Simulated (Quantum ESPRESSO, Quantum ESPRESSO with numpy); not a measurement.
# Si (3C polytype, cell built by hand): Seebeck coefficient, 300 K against p-type doping, fitted and tested on a withheld row

System: Si (3C polytype, cell built by hand), 2 Si in the cell, space group Fd-3m. Cell as run: a = 3.841, b = 3.841, c = 3.841 Å, angles 60.0, 60.0, 60.0°, 2 atoms. From the study “Band extrema and thermoelectric coefficients of Si (3C polytype, cell built by hand)”.

Method: DFT PBEsol, scalar-relativistic, plane waves, GBRV ultrasoft pseudopotentials (Quantum ESPRESSO 7.5). Settings shared by all rows: cutoff 40 Ry. Semilocal functionals usually give gaps that are too small, and light masses that are too light along with them. Without spin–orbit coupling the valence top is threefold; the coupling would split off one band and change the heavy-hole masses. The cell was built by hand with ideal stacking and relaxed free-standing, without a substrate.

Mean of the diagonal.

Results; the value marked ? is withheld:

| p-type doping (cm⁻³) | Seebeck coefficient, 300 K (μV/K) |
| --- | --- |
| 1.000e17 | 722.5 |
| 1.000e18 | 526.6 |
| 3.000e18 | 432.8 |
| 1.000e19 | 331.8 |
| 3.000e19 | ? |
| 1.000e20 | 152.9 |
| 3.000e20 | 76.0 |
| 1.000e21 | 33.5 |

Q: Fit the rows given and predict the Seebeck coefficient, 300 K at p-type doping = 3.000e19 cm⁻³.

**Law.** For a non-degenerate semiconductor the Seebeck coefficient moves by (k/e) ln 10 = 198 μV/K for each decade of carriers, a straight line in log10 n. Only rows with |S| over 200 μV/K (a picked bound, near the onset of degeneracy) and past any maximum of |S| are used. In symbols, S = c0 + c1 log10 n, with Seebeck coefficient, 300 K in μV/K.

**Fit.** Least squares on 4 rows: the means are 18.1193 for log10 n and 503.425 for the value; the sums about the means are Sxx = 2.17065 and Sxy = -424.388. So c1 = Sxy/Sxx = -195.512 and c0 = 503.425 − c1 × 18.1193 = 4045.96.

| p-type doping (cm⁻³) | log10 n | computed | fit | computed − fit |
| --- | --- | --- | --- | --- |
| 1.000e17 | 17 | 722.5 | 722.26 | 0.24 |
| 1.000e18 | 18 | 526.6 | 526.74 | -0.14 |
| 3.000e18 | 18.477 | 432.8 | 433.48 | -0.68 |
| 1.000e19 | 19 | 331.8 | 331.23 | 0.57 |

The slope is -196 μV/K a decade, 99 % of the non-degenerate 198.

**Prediction.** At p-type doping = 3.000e19 cm⁻³, log10 n = 19.477, so the law predicts 237.97 μV/K. The computed value is 243.7 μV/K, 5.73 above the prediction (2.4 % of it). The row lies beyond the fitted rows, so this is an extrapolation. The miss is 12 times the rms residual of the fit, 0.47.

Wall times in the study that this comes from, which may hold more runs than are used here (Quantum ESPRESSO's pw.x, PBEsol, Si, 2 atoms, cutoff 40 Ry), all on 4 MPI ranks of Intel Xeon at 2.70GHz, shared host:

| run | k-mesh | dense mesh | runs | wall time |
| --- | --- | --- | --- | --- |
| SCF | 6×6×6 | – | 1 | 3.6 s |
| cell relaxation | 10×10×10 | – | 1 | 11 s |
| SCF | 10×10×10 | – | 1 | 3.9 s |
| states at fixed density | 18×18×18 | 18×18×18 | 1 | 9.3 s |
| bands at fixed density | – | – | 4 | 2.6 to 8.2 s each |

Each time is that of one step. Some steps read the files of earlier runs, which need not all be listed here.

[Hosts, paths, dates, database ids (printed as entryN), source tags and the programs' standing remarks are cut or masked in the printed files.]
